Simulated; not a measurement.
# Offsets and T(E) for GeI2/CdI2, part 3 of 4

Wanted: offsets, T(E) and decay with thickness for GeI2/CdI2. The lead is GeI2 1T layers and the layer set into it CdI2 1T layers, on a common net of side 4.25 Å (+0.0 % and -0.7 % against typed lattice constants near PBE's). Layer spacings come from each crystal relaxed along the normal on that net, and the joins take the mean spacing. The first steps treat the bulk crystals alone.

PBE+D3(BJ) DFT, plane waves, PAW files (the session's first sound run).

So far, slowest decay in the lead, at its filling level (Å⁻¹): step 6 (transmission through the layer, stack GeI2 12 / CdI2 3 …) 0.312.

## Step 7: T(E) of the stack, stack GeI2 12 / CdI2 6, barrier thickness 13.62 Å

Level of this step: PBE DFT, plane waves, PAW files; ballistic transmission by layer matching, the first crystal as both leads.

System of this step: GeI2 (12) / CdI2 (6). The cell holds 18 atoms: 12 I, 4 Ge and 2 Cd. Cell: a = 4.250 Å, b = 4.250 Å, c = 40.845 Å, α = 90.0°, β = 90.0°, γ = 120.0°. Regions: 0: GeI2, 12 atoms (8 I and 4 Ge); 1: CdI2, 6 atoms (4 I and 2 Cd). The structure's axis is c.

A thicker layer on the same net, with the same lead.

The input, input.yaml:

```yaml
crystal:
  lattice:
    - [4.25, 0.0, 0.0]
    - [-2.125, 3.6806079661, 0.0]
    - [0.0, 0.0, 40.8450626912]
  atoms:
    - { symbol: I, position: [0.3333333333, 0.6666666667, 0.0] }
    - { symbol: Ge, position: [0.0, 0.0, 0.0425636633] }
    - { symbol: I, position: [0.6666666667, 0.3333333333, 0.0851273266] }
    - { symbol: I, position: [0.3333333333, 0.6666666667, 0.1665102265] }
    - { symbol: Ge, position: [0.0, 0.0, 0.2090738899] }
    - { symbol: I, position: [0.6666666667, 0.3333333333, 0.2516375532] }
    - { symbol: I, position: [0.3333333333, 0.6666666667, 0.3330204531] }
    - { symbol: Ge, position: [0.0, 0.0, 0.3755841164] }
    - { symbol: I, position: [0.6666666667, 0.3333333333, 0.4181477797] }
    - { symbol: I, position: [0.3333333333, 0.6666666667, 0.4995306796] }
    - { symbol: Ge, position: [0.0, 0.0, 0.5420943429] }
    - { symbol: I, position: [0.6666666667, 0.3333333333, 0.5846580062] }
    - { symbol: I, position: [0.3333333333, 0.6666666667, 0.6665634073] }
    - { symbol: Cd, position: [0.0, 0.0, 0.7088392296] }
    - { symbol: I, position: [0.6666666667, 0.3333333333, 0.751115052] }
    - { symbol: I, position: [0.3333333333, 0.6666666667, 0.8335429542] }
    - { symbol: Cd, position: [0.0, 0.0, 0.8758187766] }
    - { symbol: I, position: [0.6666666667, 0.3333333333, 0.918094599] }
kpoints:
  mp_grid: { grid: [8, 8, 1] }
scf:
  occupations: { method: fixed }
  max_iter: 120
hamiltonian:
  xc: pbe
output:
  eigenvalues: true
  dos: { projected: true, e_range: [-5, 7], de: 0.05 }
  transmission:
    leads: [[4, 7]]
    kpoints: [[0.0, 0.0], [0.0, 0.1693]]
    e_range: [-1.5, 3.9]
    de: 0.07
  write_potential: true
  write_density: true
  volumetric_format: npy
  elf: true
checkpoint:
  write: b6.run
  compress: false
  write_wavefunctions: false
```

Launch:

```console
> dft run input.yaml --threads 4 --pin off --max-ram 10240MiB --backend cpu --events-out ev --progress --plain --runs-dir out
```

Numbers of over 12 decimals in the logs are rounded to 6 here.

The program printed:

```text
[...]
Crystal: 18 atoms, lattice volume = 638.922 Å³
Basis set: ecut = 420 eV, 12443 PW (Γ)
Bands: 180, of which v1, the nominal top of the filled ones, is band 150 counted from 1 (149 counted from 0)
Symmetry: 12 space group operations
[...]
k-points: 10 of 64
[...]
SCF iter   1: F=—  HF=-123851.171334 eV  |F-HF|=—  |Δ(HF+E_count)|=         —  Δρ=7.17e-4  dr2=1.63e-2  ethr=1.77e-3  ⟨swp⟩=5.0  Hψ=5485  notcnv=0  defer=270
[...]
SCF iter   9: F=-123851.172273 eV  HF=-123851.172273 eV  |F-HF|=1.83e-8  |Δ(HF+E_count)|=   1.23e-7  Δρ=1.14e-6  dr2=1.08e-8  ethr=3.33e-11  ⟨swp⟩=15.3  Hψ=9359  notcnv=0
SCF 1 converged in 9 iterations: F = -123851.172273 eV  dr2 = 1.08e-8
[...]
transmission: 17 of 102 steps passed
transmission: 25 of 102 steps passed
[...]
transmission: 102 of 102 steps passed
SCF converged after 9 iterations
Free energy (F): -123851.172273 eV
[...]
Internal energy: -123851.172273 eV  (E = F + TS)
E sigma→0 (E₀):  -123851.172273 eV
Fermi energy:    6.077681 eV
[...]
--- Band table (eV; the first three rows and the last of 10) ---
  k-point 0: bands = [... 146 lower, 5.5748, 5.6882, 5.8503, 6.0325, 8.0038, 8.0781, 8.1273, 8.2404, ... 26 higher]
  k-point 1: bands = [... 146 lower, 5.8902, 5.9537, 6.0195, 6.0777, 8.3541, 8.4244, 8.5000, 8.6267, ... 26 higher]
  k-point 2: bands = [... 146 lower, 5.5333, 5.6624, 5.8255, 5.9476, 8.5157, 8.6366, 8.6832, 8.9102, ... 26 higher]
  k-point 9: bands = [... 146 lower, 5.4573, 5.6014, 5.7613, 5.8756, 8.4174, 8.7214, 9.1569, 9.2710, ... 26 higher]
--- Transmission ---
  basis      : 139 plane waves across, 51 finite elements along
  points     : 2, as listed
[...]
channels       : 0.000000e0 a spin
[...]
slowest decay  : 0.3122 /Å at (0.0000, 0.0000)
  junction   : crystal 0 to crystal 0, 11.94 to 45.98 Å
    transmission   : 0.000000e0 a spin
[...]
```

It took 35 s on 4 threads of Arm Neoverse V2, shared host; peak memory 2.6 GiB; 2.3 min of CPU time.

This step gave:

```
free energy       : -123851.1723 eV
Fermi energy      : 6.078 eV
gap on the k-mesh : 1.886 eV
```

One spin. Transmission, mean over the listed wavevectors against energy, zero at the highest filled level on the SCF mesh:

| energy (eV) | transmission, mean over the listed wavevectors |
| --- | --- |
| -1.430 | 0.633 |
| -1.220 | 0.401 |
| -1.010 | 0.507 |
| -0.800 | 0.881 |
| -0.590 | 0.326 |
| -0.380 | 0.124 |
| -0.170 | 0.0341 |
| -0.030 | 0.00566 |
| 0.180 | 0 |
| 0.390 | 0 |
| 0.600 | 0 |
| 0.810 | 0 |
| 1.020 | 0 |
| 1.230 | 0 |
| 1.370 | 0 |
| 1.580 | 0 |
| 1.790 | 0 |
| 1.930 | 0.427 |
| 2.000 | 0.241 |
| 2.210 | 0 |
| 2.420 | 0.0111 |
| 2.630 | 0.0151 |
| 2.770 | 0 |
| 2.980 | 1.1e-7 |
| 3.190 | 0.00286 |
| 3.400 | 0 |
| 3.610 | 0 |
| 3.820 | 0 |

Projected DOS an atom over height of the atomic layer and energy from the Fermi level. Layers: I Ge I I Ge I I Ge I I Ge I I Cd I I Cd I; projections on atoms miss part of the total, and the computed bands can run out at the top of the range; a column is the mean of 2 neighbouring layers, the last of those left over.

Values in states/eV, 22 rows by 9 columns, each cell a mean:
```
0.02 0.01 0.01 0.01 0.01 0.02 0.02 0.04 0.02
0.02 0.01 0.01 0.01 0.01 0.02 0.04 0.06 0.04
0.02 0.01 0.01 0.01 0.01 0.02 0.03 0.03 0.03
0.03 0.01 0.01 0.01 0.01 0.03 0.04 0.03 0.04
0.04 0.04 0.12 0.12 0.04 0.04 0.01 0.01 0.01
0.63 0.33 0.68 0.68 0.33 0.63 0.01 0.01 0.01
1.94 0.74 1.75 1.75 0.74 1.94 0.05 0.03 0.05
1.38 0.47 1.49 1.49 0.47 1.38 0.43 0.25 0.43
0.29 0.08 0.28 0.28 0.08 0.29 0.78 0.42 0.78
0.01 0.00 0.00 0.00 0.00 0.01 0.04 0.02 0.04
0.00 0.00 0.00 0.00 0.00 0.00 0.00 0.00 0.00
0.00 0.00 0.00 0.00 0.00 0.00 0.00 0.00 0.00
0.10 0.14 0.10 0.10 0.14 0.10 0.01 0.00 0.01
0.86 1.15 0.87 0.87 1.15 0.86 0.37 0.69 0.37
0.90 1.66 0.89 0.89 1.66 0.90 1.42 2.69 1.42
1.14 1.90 1.11 1.11 1.90 1.14 0.72 1.45 0.72
0.78 1.12 0.79 0.79 1.12 0.78 0.91 1.75 0.91
1.12 1.32 1.08 1.08 1.32 1.12 0.62 1.20 0.62
0.75 0.92 0.80 0.80 0.92 0.75 0.46 0.90 0.46
0.71 0.75 0.70 0.70 0.75 0.71 0.30 0.33 0.30
0.06 0.07 0.08 0.08 0.07 0.06 0.99 0.98 0.99
0.00 0.00 0.00 0.00 0.00 0.00 0.00 0.00 0.00
```
Columns: height of the atomic layer (Å) from 0.87 to 36.6 (not evenly spaced); rows upwards: energy from the Fermi level (eV) from -4.97 to 6.92.

Valence density in the ca plane at fractional y = 0.000, with atoms of Ge and Cd within 0.2 Å of it. It is the smooth field of the valence electrons, not physical close to the nuclei.

Ten steps, logarithmic in the rise over the least value, from '0' (0 e/Å³) to '9' (40 e/Å³), each cell a mean:
```
00013785200000000000002687520000000000001478
00001232100000000000001354210000000000000245
00000111000000000000000111100000000000000011
00000000000000000000000000000000000000000000
11100000001100000001110000001110000000110000
11100000001100000001110000001110000001110000
01100000001100000001100000000100000000110000
00000000000000000000000000000000000000000000
00001111000000000000001232100000000000000123
00012463100000000000002566410000000000001357
00013896200000000000003688620000000000001478
```
Columns run along c (16.0 Å, from fractional 0.49 to 0.88 of the cell), rows up along a (4.3 Å). Atoms in or near the plane, at fractional coordinates: Ge at (0.54, 0.00), Cd at (0.71, 0.00), Cd at (0.88, 0.00).

Electrostatic potential energy in the ca plane at fractional y = 0.000, with atoms of Ge and Cd within 0.2 Å of it. With pseudopotentials it is smooth inside the atoms' cores, unlike the true potential.

Ten even steps from '0' (-31 eV) to '9' (12 eV), each cell a mean:
```
98610015899999999999851002689999999999974000
99752247899999999999874225899999999999986323
99887788999999999999988778899999999999998777
99999999999999999999999999999999999999999999
88999999888999999888899999988899999988889999
88999999888899999888899999988899999988889999
88999999888999999988999999988899999998899999
99988889999999999999998888999999999999999888
99875468999999999999986457899999999999987645
98730026899999999999862003799999999999985101
98510005899999999999840001589999999999973000
```
Columns run along c (16.0 Å, from fractional 0.00 to 0.39 of the cell; values clipped at the 3rd and 97th percentile), rows up along a (4.3 Å). Atoms in or near the plane, at fractional coordinates: Ge at (0.04, 0.00), Ge at (0.21, 0.00), Ge at (0.38, 0.00).

ELF in the ca plane at fractional y = 0.000, with atoms of Ge and Cd within 0.2 Å of it. It is the smooth field of the valence electrons, not physical close to the nuclei.

Ten even steps from '0' (0.00) to '9' (0.75), each cell a mean:
```
13541035410000000001453014531000000000145201
13454455321100000112355455421110000011245545
54445544455520003555444554445542001355444555
97532234789851016898742223579984102789864222
99731137999972027999962114799996103899985211
99741137999972028999973114899996104899996201
98631126899962027999852113699995103799985211
76434434578741014787543443467763002577753344
33455554333210001333345555433321000233335555
13552245310000000001354235531000000000145423
13530025410000000001452103530000000000255110
```
Columns run along c (16.0 Å, from fractional 0.00 to 0.39 of the cell), rows up along a (4.3 Å). Atoms in or near the plane, at fractional coordinates: Ge at (0.04, 0.00), Ge at (0.21, 0.00), Ge at (0.38, 0.00).

At the listed wavevectors the lead's channels close after -0.03 eV and open again at +1.93 eV (grid energies). At +2.13 eV, 0.2 eV over the upper of these grid energies, the mean transmission is 0.078, and at -0.23 eV it is 0.052. In the worse lead the potential repeats within 4 meV, which the program lets pass.

## Step 8: Band offsets

This step: Band offsets by the line-up of averaged potentials, PBE DFT, plane waves, PAW files.

The middles of both crystals in the thickest stack are taken as bulk-like. The averaged potential there ties each bulk run's band edges to one scale.

The input, align.yaml:

```yaml
offset:
  left: { bulk: { run: GeI2.run }, window: [7.375, 16.45], period: 6.8011 }
  right: { bulk: { run: CdI2.run }, window: [28.92, 35.741], period: 6.8203 }
  interface: { run: b6.run, axis: 3 }
```

Launch:

```console
> dft align-bands align.yaml -- --threads 4 --pin off
```

The program printed:

```text
valence offset -0.484 eV, conduction offset -0.080 eV (right less left)
  left: levels by pbe on the potential of pbe; from 7.38 to 16.45 Å its average varies by 0.0000 eV and climbs by -0.0000; the bulk's density to 0.00 %
  right: levels by pbe on the potential of pbe; from 28.92 to 35.74 Å its average varies by 0.0020 eV and climbs by +0.0002; the bulk's density to 0.00 %
  line-up +0.0303 eV
```

Run time: 0.07 s. Hardware: 4 threads.

This step gave:

```
valence-band offset                            : -0.4839 eV
conduction-band offset                         : -0.08019 eV
line-up of the mean potentials                 : 0.03027 eV
climb of the potential across the left window  : -4.99e-7 eV
climb of the potential across the right window : 2.00e-4 eV
```

The valence offset is -0.48 eV. Inside the windows the averaged potential varies by 0.002 eV at most, within the program's limit of 0.03 eV. By hand: the valence edge lies -0.029 eV from the mean potential in the first crystal and -0.543 eV in the second, and the means differ by +0.030 eV across the join, so the offset is (-0.543) − (-0.029) + (+0.030) = -0.484 eV.

## Step 9: The alignment as a diagram

This step: Band alignment, PBE DFT, plane waves, PAW files.

No new run: the edges on one scale.

The band alignment (eV, zero at the valence edge of the left side):

|  | conduction bottom | valence top |
| --- | --- | --- |
| GeI2 (PBE) | 1.89 | 0.00 |
| CdI2 (PBE) | 1.81 | -0.48 |

## Step 10: Relaxation

This step: PBE+D3(BJ) DFT, plane waves, PAW files.

The stack is relaxed at a fixed cell, since the spacings at the joins were only estimated. The total length stays as laid. The atoms in the middle of the lead are held.

input.yaml, as its differences from that of step 7:

```diff
@@ -31,17 +31,8 @@
   xc: pbe
+  dispersion: d3bj
+relax:
+  f_tol: 0.03
+  max_steps: 40
+  constraints: [{ sites: [3, 4, 5, 6, 7, 8] }]
 output:
-  eigenvalues: true
-  dos: { projected: true, e_range: [-5, 7], de: 0.05 }
-  transmission:
-    leads: [[4, 7]]
-    kpoints: [[0.0, 0.0], [0.0, 0.1693]]
-    e_range: [-1.5, 3.9]
-    de: 0.07
-  write_potential: true
-  write_density: true
-  volumetric_format: npy
-  elf: true
-checkpoint:
-  write: b6.run
-  compress: false
-  write_wavefunctions: false
+  forces: true
```

Launch:

```console
> dft run input.yaml --threads 4 --pin off --max-ram 10240MiB --backend cpu --events-out ev --progress --plain --runs-dir out
```

The program printed:

```text
[...]
Crystal: 18 atoms, lattice volume = 638.922 Å³
Basis set: ecut = 420 eV, 12443 PW (Γ), exchange–correlation on 60×60×576 points (8 copies of the dense FFT grid, shifted against one another)
Bands: 180, of which v1, the nominal top of the filled ones, is band 150 counted from 1 (149 counted from 0)
Symmetry: 12 space group operations
[...]
k-points: 10 of 64
[...]
SCF iter   1: F=—  HF=-123856.790455 eV  |F-HF|=—  |Δ(HF+E_count)|=         —  Δρ=7.16e-4  dr2=1.64e-2  ethr=1.77e-3  ⟨swp⟩=5.0  Hψ=5266  notcnv=0  defer=267
[...]
SCF iter   6: F=-123856.791959 eV  HF=-123856.791978 eV  |F-HF|=1.88e-5  |Δ(HF+E_count)|=   1.11e-5  Δρ=2.11e-5  dr2=2.24e-5  ethr=7.50e-9  ⟨swp⟩=4.0  Hψ=5230  notcnv=0
SCF 1 converged in 6 iterations: F = -123856.791959 eV  dr2 = 2.24e-5
[...]
relax step   1: F+E_penalty+E_count = -123856.79195926 eV  Δ(F+E_penalty+E_count) = +0.000e0 eV  max|allowed force component| = 5.016e-3 eV/Å  Δτ_max = 0.0000 Å  (6 SCF iters, dr2 threshold 2.25e-5 eV, accepted)
[...]
SCF iter   4: F=-123856.791977 eV  HF=-123856.791977 eV  |F-HF|=1.06e-8  |Δ(HF+E_count)|=   5.67e-7  Δρ=2.14e-6  dr2=9.62e-8  ethr=3.33e-11  ⟨swp⟩=5.0  Hψ=5505  notcnv=0
SCF 2 converged in 4 iterations: F = -123856.791977 eV  dr2 = 9.62e-8
relax step   2: F+E_penalty+E_count = -123856.79197734 eV  Δ(F+E_penalty+E_count) = -1.807e-5 eV  max|allowed force component| = 5.104e-3 eV/Å  Δτ_max = 0.0000 Å  (4 SCF iters, accepted)
SCF converged after 4 iterations
Free energy (F): -123856.791977 eV
[...]
Internal energy: -123856.791977 eV  (E = F + TS)
E sigma→0 (E₀):  -123856.791977 eV
Fermi energy:    6.077592 eV
[...]
--- Forces (eV/Å), atoms counted from 1 ---
  atom   1  I      0.00000000    -0.00000000     0.00510360
  atom   2  Ge    -0.00000000     0.00000000    -0.00374697
  atom   3  I      0.00000000     0.00000000    -0.00242738
  atom   4  I     -0.00000000    -0.00000000     0.00370647
  atom   5  Ge    -0.00000000     0.00000000    -0.00011485
  atom   6  I      0.00000000     0.00000000    -0.00367241
  atom   7  I      0.00000000    -0.00000000     0.00367241
  atom   8  Ge     0.00000000    -0.00000000     0.00011485
  atom   9  I      0.00000000     0.00000000    -0.00370647
  atom  10  I      0.00000000    -0.00000000     0.00242738
  atom  11  Ge     0.00000000    -0.00000000     0.00374697
  atom  12  I      0.00000000     0.00000000    -0.00510360
  atom  13  I      0.00000000     0.00000000    -0.00249284
  atom  14  Cd     0.00000000     0.00000000     0.00251189
  atom  15  I      0.00000000    -0.00000000     0.00159912
  atom  16  I      0.00000000     0.00000000    -0.00159912
  atom  17  Cd    -0.00000000     0.00000000    -0.00251189
  atom  18  I     -0.00000000    -0.00000000     0.00249284
  max |Σ_I F_I| component: 1.37e-17 eV/Å
--- Relaxed structure (2 steps of the walk, 2 accepted, 0 SCFs on fresh bases) ---
  F+E_penalty+E_count = -123856.79197734 eV   max|allowed force component| = 5.104e-3 eV/Å
  atoms:
    - { symbol: I, position: [0.333333, 0.666667, 1.6666675755554965e-11] }
    - { symbol: Ge, position: [0.0, 0.0, 0.042564] }
    - { symbol: I, position: [0.666667, 0.333333, 0.085127] }
    - { symbol: I, position: [0.333333, 0.666667, 0.166510] }
    - { symbol: Ge, position: [0.0, 0.0, 0.209074] }
    - { symbol: I, position: [0.666667, 0.333333, 0.251638] }
    - { symbol: I, position: [0.333333, 0.666667, 0.333020] }
    - { symbol: Ge, position: [0.0, 0.0, 0.375584] }
    - { symbol: I, position: [0.666667, 0.333333, 0.418148] }
    - { symbol: I, position: [0.333333, 0.666667, 0.499531] }
    - { symbol: Ge, position: [0.0, 0.0, 0.542094] }
    - { symbol: I, position: [0.666667, 0.333333, 0.584658] }
    - { symbol: I, position: [0.333333, 0.666667, 0.666563] }
    - { symbol: Cd, position: [0.0, 0.0, 0.708839] }
    - { symbol: I, position: [0.666667, 0.333333, 0.751115] }
    - { symbol: I, position: [0.333333, 0.666667, 0.833543] }
    - { symbol: Cd, position: [0.0, 0.0, 0.875819] }
    - { symbol: I, position: [0.666667, 0.333333, 0.918095] }
```

It took 20 s on 4 threads; peak memory 2.6 GiB.

No atom moved by 0.005 Å in the relaxation.

This step gave:

```yaml
free_energy: -123856.7920 eV
```

The largest force component on a free atom ends at 0.0051 eV/Å.

## Step 11: T(E) with relaxed joins, stack GeI2 12 / CdI2 6, barrier thickness 13.62 Å

This step: PBE DFT, plane waves, PAW files; ballistic transmission by layer matching, the first crystal as both leads.

T(E) again on the relaxed positions.

input.yaml, as its differences from that of step 10:

```diff
@@ -31,8 +31,16 @@
   xc: pbe
-  dispersion: d3bj
-relax:
-  f_tol: 0.03
-  max_steps: 40
-  constraints: [{ sites: [3, 4, 5, 6, 7, 8] }]
 output:
-  forces: true
+  eigenvalues: true
+  dos: null
+  transmission:
+    leads: [[4, 7]]
+    kpoints: [[0.0, 0.0], [0.0, 0.1693]]
+    e_range: [-1.5, 3.9]
+    de: 0.07
+  write_potential: true
+  write_density: true
+  volumetric_format: npy
+checkpoint:
+  write: relaxed.run
+  compress: false
+  write_wavefunctions: false
```

The program printed:

```text
[...]
Crystal: 18 atoms, lattice volume = 638.922 Å³
Basis set: ecut = 420 eV, 12443 PW (Γ)
Bands: 180, of which v1, the nominal top of the filled ones, is band 150 counted from 1 (149 counted from 0)
Symmetry: 12 space group operations
[...]
k-points: 10 of 64
[...]
SCF iter   1: F=—  HF=-123851.171334 eV  |F-HF|=—  |Δ(HF+E_count)|=         —  Δρ=7.17e-4  dr2=1.63e-2  ethr=1.77e-3  ⟨swp⟩=5.0  Hψ=5485  notcnv=0  defer=270
[...]
SCF iter   9: F=-123851.172273 eV  HF=-123851.172273 eV  |F-HF|=1.83e-8  |Δ(HF+E_count)|=   1.23e-7  Δρ=1.14e-6  dr2=1.08e-8  ethr=3.33e-11  ⟨swp⟩=15.3  Hψ=9359  notcnv=0
SCF 1 converged in 9 iterations: F = -123851.172273 eV  dr2 = 1.08e-8
[...]
transmission: 17 of 102 steps passed
transmission: 25 of 102 steps passed
[...]
transmission: 102 of 102 steps passed
SCF converged after 9 iterations
Free energy (F): -123851.172273 eV
[...]
Internal energy: -123851.172273 eV  (E = F + TS)
E sigma→0 (E₀):  -123851.172273 eV
Fermi energy:    6.077681 eV
[...]
--- Band table (eV; the first three rows and the last of 10) ---
  k-point 0: bands = [... 146 lower, 5.5748, 5.6882, 5.8503, 6.0325, 8.0038, 8.0781, 8.1273, 8.2404, ... 26 higher]
  k-point 1: bands = [... 146 lower, 5.8902, 5.9537, 6.0195, 6.0777, 8.3541, 8.4244, 8.5000, 8.6267, ... 26 higher]
  k-point 2: bands = [... 146 lower, 5.5333, 5.6624, 5.8255, 5.9476, 8.5157, 8.6366, 8.6832, 8.9102, ... 26 higher]
  k-point 9: bands = [... 146 lower, 5.4573, 5.6014, 5.7613, 5.8756, 8.4174, 8.7214, 9.1569, 9.2710, ... 26 higher]
--- Transmission ---
  basis      : 139 plane waves across, 51 finite elements along
  points     : 2, as listed
[...]
channels       : 0.000000e0 a spin
[...]
slowest decay  : 0.3122 /Å at (0.0000, 0.0000)
  junction   : crystal 0 to crystal 0, 11.94 to 45.98 Å
    transmission   : 0.000000e0 a spin
[...]
```

Run time: 32 s. Hardware: 4 threads; peak memory 2.6 GiB; 2.1 min of CPU time.

Numbers from this step:

```
free energy : -123851.1723 eV
```

One spin. Transmission, mean over the listed wavevectors against energy, zero at the highest filled level on the SCF mesh:

energy (eV), transmission, mean over the listed wavevectors and a bar:
```
   -1.430      0.633 ######################
   -1.220      0.401 ##############
   -1.010      0.507 #################
   -0.800      0.881 ##############################
   -0.590      0.326 ###########
   -0.380      0.124 ####
   -0.170      0.034 #
   -0.030      0.006 
    0.180      0.000 
    0.390      0.000 
    0.600      0.000 
    0.810      0.000 
    1.020      0.000 
    1.230      0.000 
    1.370      0.000 
    1.580      0.000 
    1.790      0.000 
    1.930      0.427 ###############
    2.000      0.241 ########
    2.210      0.000 
    2.420      0.011 
    2.630      0.015 #
    2.770      0.000 
    2.980      0.000 
    3.190      0.003 
    3.400      0.000 
    3.610      0.000 
    3.820      0.000
```

At the listed wavevectors the lead's channels close after -0.03 eV and open again at +1.93 eV (grid energies). At +2.13 eV, 0.2 eV over the upper of these grid energies, the mean transmission is 0.078, and at -0.23 eV it is 0.052. In the worse lead the potential repeats within 4 meV, which the program lets pass.

[end of part 3 of 4]

[Logs are printed without paths, hosts, clocks, repeated set-up lines and the standing remarks that a program may print on its own settings, such as how far it seeks lower states.]

[Hosts, paths, dates, database ids (printed as entryN), source tags and the programs' standing remarks are cut or masked in the printed files.]
